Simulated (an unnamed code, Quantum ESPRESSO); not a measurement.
# RuAl (B2): bulk modulus from a few volumes

How stiff is B2 RuAl under hydrostatic load? Each row scales the relaxed cell evenly and relaxes the atoms. The phase is followed to these pressures whether or not it stays the stable one.

Calculated with Quantum ESPRESSO 7.5, PBEsol, GBRV 1.5 ultrasoft potentials, cutoff 680 eV, Fermi–Dirac smearing 0.05 eV, k-mesh 15×15×15, no spin polarisation, no spin-orbit coupling.

Reference cell, relaxed at zero pressure with PBEsol (Pm-3m): a = 2.9755 Å, b = 2.9755 Å, c = 2.9755 Å, α = 90.00°, β = 90.00°, γ = 90.00°.

```csv
atom,x,y,z
Ru,0.5000,0.5000,0.5000
Al,0.0000,0.0000,0.0000
```

| V (Å³/atom) | V/V0 | P (GPa) | E − E0 (meV/atom) |
| --- | --- | --- | --- |
| 12.3814 | 0.9400 | 15.574 | 36.4 |
| 12.9083 | 0.9800 | 4.640 | 3.8 |
| 13.4352 | 1.0200 | −4.169 | 3.5 |
| 13.6986 | 1.0400 | −7.908 | 13.4 |
| 13.9620 | 1.0600 | −11.269 | 29.2 |

V0 = 13.1717 Å³ an atom, where the residual pressure P0 is +0.003 GPa. **Question.** Fit the Birch–Murnaghan law and give the pressure and the energy at V = 12.6449 Å³ an atom, a row left out above.

With the Eulerian strain f = ½[(V0/V)^(2/3) − 1] and F = (P − P0)/[3f(1 + 2f)^(5/2)], the third-order law is the line F = B0 + (3/2) B0 (B′ − 4) f.

| f | F (GPa) |
| --- | --- |
| 0.02106 | 222.34 |
| 0.00678 | 220.46 |
| −0.00656 | 219.14 |
| −0.01290 | 218.15 |
| −0.01905 | 217.34 |

A straight line through the 5 rows: the means are −0.002134 for f and 219.49 for F, Σ(Δx)² = 0.001039 and ΣΔxΔy = 0.1271, so the slope is 0.1271/0.001039 = 122.32 and the intercept 219.49 − (122.32)(−0.002134) = 219.75.

Hence B0 = 219.7 GPa and B′ = 4 + (122.3)/(1.5 × 219.7) = 4.37. For the withheld volume f = 0.01379, F = 221.43 GPa and P = 9.81 GPa. The run itself gives 9.80 GPa, so the estimate misses by 0.01 GPa, a rounding's worth.

Integrating the same law gives E − E0 = (9/2) B0 V0 f²[1 + (B′ − 4) f] + P0(V0 − V), with 1 GPa Å³ = 6.2415 meV: 15.6 meV an atom. The run itself gives 15.6 meV, so the estimate misses by 0.0 meV, a rounding's worth.

The same fit over all rows at other levels or in other programs gives B0 = 220 GPa with PBEsol (unnamed code).

Measured cost of this study's runs, whether or not they are used above (PBEsol, AlRu, 2 atoms, k-mesh 15×15×15), on shared hosts:

| program | run | cutoff | hardware | runs | wall time |
| --- | --- | --- | --- | --- | --- |
| unnamed code | cell relaxation | 600 eV | 4 threads of Arm Neoverse V2 | 1 | 2.8 s |
| unnamed code | relaxation of atoms | 600 eV | 4 threads of Arm Neoverse V2 | 7 | 0.81 to 1.1 s each |

[Logs are printed without paths, hosts, clocks, repeated set-up lines and the standing remarks that a program may print on its own settings, such as how far it seeks lower states.]
